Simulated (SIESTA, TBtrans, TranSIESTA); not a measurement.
# Transport through 7 atomic layers of Si(001) between NiSi2(001) leads (relaxed at zero bias, lead layers held), part 4 of 4

A study of how the conductance of 7 atomic layers of Si(001) between NiSi2(001) leads (relaxed at zero bias, lead layers held) changes with the level of theory. The current runs along the third cell vector; the first and last atoms are layers of the leads.

SIESTA 5.4.2, TranSIESTA 5.4.2 and TBtrans 5.4.2; PBE, numerical atomic orbitals (DZP), PseudoDojo norm-conserving files converted to PSML; other levels are named step by step (the session's first sound run).

So far, transmission at the Fermi level: step 5 (transmission at zero bias) 0.127; step 7 (case periodic cell) 0.135; step 9 (case basis SZP, periodic cell) 0.140; step 11 (LDA PseudoDojo norm-conserving, case functional LDA, periodic …) 0.139.

### 13. T(E) at 0 V

This step: PBE, numerical atomic orbitals (DZP), PseudoDojo norm-conserving files converted to PSML; Hamiltonian of the periodic cell between leads' self-energies (TBtrans 5.4.2).

The input, TBT.fdf:

```
TS.Voltage 0 eV
TBT.HS DEV.TSHS
%block TBT.k
  28 0 0 0.0
  0 28 0 0.0
  0 0 1 0.0
%endblock TBT.k
%block TBT.Contour.line
  from -0.62 eV to 0.62 eV
  delta 0.04 eV
  method mid-rule
%endblock TBT.Contour.line
TBT.T.Bulk true
TBT.DOS.Gf true
TBT.T.Eig 0
TBT.Elecs.Eta 0.0001 eV
%include DEV.fdf
```

Started as:

```bash
$ OMP_NUM_THREADS=1 mpirun -n 8 tbtrans TBT.fdf > dense.tbt0.out
```

The program printed:

```text
[set-up: chosen lines alone; mixer, timer, moment and ruler lines and repeats of a warning are left out throughout]
                           *  WELCOME TO TBtrans  *
reinit: Reading from file TBT.fdf
reinit: System Label: DEV
tbt: Number of transport k-points = 394
tbt: Electronic temperature (reference)             =  300.0000 K
tbt: No applied bias
tbt:           >> Electrodes <<
tbt: >> Left
tbt:   Chemical shift                               =    0.000000 eV
tbt:   Electronic temperature                       =  300.000000 K
[...]
tbt:   Chemical shift                               =    0.000000 eV
tbt:   Electronic temperature                       =  300.000000 K
tbt:   Electrode self-energy imaginary Eta          =  0.1000E-03 eV
ts:              >> TBtrans contour <<
 Left principal cell is perfect!
 Right principal cell is perfect!
Region (21): [A]-device
  [ 13 -- 33 ]
  [ 1 -- 12 ]
  [ 13 -- 19 ]
  [ 34 -- 45 ]
Region (3): [TRI] device region
tbt: [memory] sum of electrode and sparse: 25.407 MB
tbt: Estimated file size of DEV.TBT.nc: 30.771 MB
[...]
Currents (ensure entire Fermi function window):
Left -> Right, V [V] / I [A]:  0.00000     V /  0.00000     A
Left -> Right, V [V] / P [W]:  0.00000     V /  0.00000     W
```

Wall time 11 min (8 MPI ranks of Arm Neoverse V2, shared host); peak memory 0.57 GiB.

One spin. Table of transmission by energy, zero at the Fermi level:

```csv
energy (eV),transmission
-0.600,0.117
-0.560,0.124
-0.520,0.108
-0.480,0.101
-0.440,0.0928
-0.400,0.0884
-0.360,0.0938
-0.320,0.0938
-0.280,0.103
-0.240,0.117
-0.200,0.114
-0.160,0.118
-0.120,0.130
-0.080,0.129
-0.040,0.141
0.000,0.134
0.040,0.134
0.080,0.131
0.120,0.126
0.160,0.141
0.200,0.144
0.240,0.149
0.280,0.154
0.320,0.158
0.360,0.170
0.400,0.176
0.440,0.197
0.480,0.199
0.520,0.206
0.560,0.211
0.600,0.228
```

The conductance is 0.135 G0, 3.4 % under that of the case PBE, DZP. Per area that is a resistance of 0.0142 Ω µm², or 12.3 fΩ m² once the contact resistance of the lead's 1.037 channels (thermal mean) is taken off.

### 14. The ladder of levels

This step: transmission of one junction over levels of basis, functional and code, with cost (SIESTA post-processed).

The levels are set side by side. They share one geometry, unless a row names other leads, so they differ by the settings that each row names.

Times from shared hosts. Ladder, by row:

```csv
level,program,"T at E_F, sum over listed spins",conductance (G0),r.m.s. of T(E) from the first row,"core-minutes, all zero-bias steps"
"PBE, DZP",TBtrans,0.1271,0.1394,0,154.1
periodic cell,TBtrans,0.1354,0.1392,0.006411,69.01
"basis SZP, periodic cell",TBtrans,0.1397,0.1301,0.02614,27.37
"functional LDA, periodic cell",TBtrans,0.1392,0.136,0.01467,70.11
"periodic cell, transverse k mesh 28×28",TBtrans,0.1337,0.1347,0.01601,137
```

1e-10 stands for smaller values and for energies where a level's lead has no channel. Table of transmission by energy, zero at the Fermi level:

```csv
energy (eV),"PBE, DZP",periodic cell,"basis SZP, periodic cell","functional LDA, periodic cell","periodic cell, transverse k mesh …"
-0.600,0.113,0.111,0.0927,0.123,0.117
-0.520,0.103,0.101,0.0857,0.107,0.108
-0.480,0.0943,0.0919,0.0757,0.100,0.101
-0.440,0.0876,0.0851,0.0717,0.0909,0.0928
-0.360,0.104,0.101,0.0785,0.107,0.0938
-0.280,0.108,0.115,0.0988,0.117,0.103
-0.240,0.103,0.109,0.0931,0.111,0.117
-0.200,0.107,0.115,0.0867,0.138,0.114
-0.120,0.155,0.147,0.0847,0.149,0.130
-0.080,0.158,0.160,0.0880,0.155,0.129
-0.040,0.150,0.141,0.129,0.124,0.141
0.000,0.127,0.135,0.140,0.139,0.134
0.040,0.142,0.141,0.133,0.141,0.134
0.080,0.147,0.133,0.135,0.125,0.131
0.120,0.112,0.102,0.135,0.121,0.126
0.160,0.139,0.150,0.1000,0.149,0.141
0.200,0.128,0.125,0.124,0.123,0.144
0.240,0.118,0.124,0.117,0.131,0.149
0.280,0.140,0.145,0.128,0.148,0.154
0.360,0.161,0.165,0.143,0.176,0.170
0.440,0.199,0.198,0.182,0.204,0.197
0.480,0.219,0.209,0.196,0.229,0.199
0.520,0.242,0.241,0.212,0.249,0.206
0.600,0.251,0.249,0.229,0.261,0.228
```

### 15. Outcome

```yaml
conductance_pbe_dzp: 0.139 G₀
conductance_periodic_cell: 0.139 G₀
conductance_basis_szp_periodic_cell: 0.130 G₀
conductance_functional_lda_periodic_cell: 0.136 G₀
conductance_periodic_cell_transverse_k_mesh_28x28: 0.135 G₀
largest_force_component_left_on_a_free_atom_in_the_relaxation_shown_at_its_settings: 0.0675 eV/Å
```

The conductance is 0.139 G0 by PBE, DZP and spans 0.130 (basis SZP, periodic cell) to 0.139 G0 (PBE, DZP) over the 5 levels of the ladder counted here; side tests aren't counted. So the choice hardly matters here. In the case PBE, DZP the junction passes 14 % of what the lead's channels allow. Among rungs that give a conductance the cost spans 27 to 154 core-minutes on shared hosts, where costs within about 30 % count as alike and the number of cycles enters too; among the ladder's rungs the cheapest within 10 % of the conductance by PBE, DZP is basis SZP, periodic cell, a match at the Fermi level that need not hold over the whole curve. In the case basis SZP, periodic cell T(E) doesn't run one way near the Fermi level; it lies from 0.088 to 0.14 within 0.08 eV. T(E) is not on one transverse mesh throughout (14×14 and 28×28), so differences between cases hold the meshes' errors too. TranSIESTA warns that the electrodes have fewer than the 20 k-points along the current that it recommends. The first level has open boundaries; rungs on a periodic cell are best compared with each other, since against an open run the change of boundary enters too. The barrier is strained to the lead's lattice, with one termination and registry; semilocal functionals give it too small a gap. Of the session's 17 records, 4 are not shown: repeated electrode runs and relaxations, cycles of the same form as earlier ones, some side tests of settings, or summaries that rest on unsound runs.

[Logs are printed without paths, hosts, clocks, repeated set-up lines and the standing remarks that a program may print on its own settings, such as how far it seeks lower states.]

[Hosts, paths, dates, database ids (printed as entryN), source tags and the programs' standing remarks are cut or masked in the printed files.]

[The hand estimate by Mott's formula is printed only where it lies within 25 % of the full integral.]
